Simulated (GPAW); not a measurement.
## Rh chain with one Ti atom in line: current against bias, fitted and tested on a withheld row

System: Rh chain with one Ti atom in line, 16 Rh and 1 Ti in the cell. Cell as run: a = 9.000, b = 9.000, c = 38.967 Å, angles 90.0, 90.0, 90.0°, 17 atoms. From the study “Ballistic transport through a Rh chain with one Ti atom in line, from relaxation to T(E)”.

Method: GPAW LCAO, PAW setups; relaxation of the junction within the symmetry of its start, lead ends held; GPAW LCAO, PAW setups; Landauer transmission from Green's functions with principal layers (ASE), zero bias (GPAW 26.7.0). Settings shared by all rows: DZP basis, PBE, grid spacing 0.2 Å, smearing width 0.1 eV, energies (-2, 2, 0.025) eV, broadening 0.0001 eV, 1×1×2 SCF mesh, 10 k-points along the leads, period 11.5 Å, temperature 300 K. The leads kept an estimated spacing and the cell its length, so the junction may be under some tension or compression. The geometry comes from the orbital basis, which tends to overbind, and kept the symmetry of the start, so a structure of lower symmetry may lie lower. The run had no spin polarisation, so a magnetic state, which chains and small molecules with open shells often have, wasn't tested. The currents use the zero-bias T(E) throughout, which holds only while the bias is small against the distance to the nearest feature.

Current through one cell, from the zero-bias transmission. not self-consistent under bias; the bias window is split evenly.

The table, with one value held back:

```
bias (V)  current (μA)
     0.1          15.7
     0.2          32.1
     0.5          83.5
       1         167.3
     1.5             ?
       2         332.8
```

Fit the rows given and predict the current at bias = 1.5 V.

**Law.** With a transmission fixed at zero bias and a window split evenly, the current is odd in the bias: the first term is the conductance and the next ones follow the change of the transmission across the window. In symbols, I = c1 V + c3 V³ + c5 V⁵, with current in μA.

**Fit.** Least squares on 5 rows gives c1 = 164.815, c3 = 3.3139 and c5 = -0.72947.

```
bias (V)  computed     fit  computed − fit
     0.1      15.7   16.48           -0.78
     0.2      32.1   32.99           -0.89
     0.5      83.5   82.80            0.70
       1     167.3  167.40           -0.10
       2     332.8  332.80            0.00
```

In this fit the linear term is a conductance of 2.13 G₀ (G₀ = 77.48 μS).

**Prediction.** At bias = 1.5 V the law predicts 252.87 μA. The computed value is 265.1 μA, 12.23 above the prediction (4.8 % of it). The row lies between fitted rows, so this is an interpolation. The miss is 20 times the rms residual of the fit, 0.62.

So the prediction fails: the law follows the fitted rows but not this one.

The run (GPAW, transmission, PBE, LCAO, TiRh16, 17 atoms, k-mesh 1×1×2, basis dzp, transverse mesh 1×1) took 5 min on 1 thread of Arm Neoverse V1, shared host.

[Logs are printed without paths, hosts, clocks, repeated set-up lines and the standing remarks that a program may print on its own settings, such as how far it seeks lower states.]

[Hosts, paths, dates, database ids (printed as entryN), source tags and the programs' standing remarks are cut or masked in the printed files.]
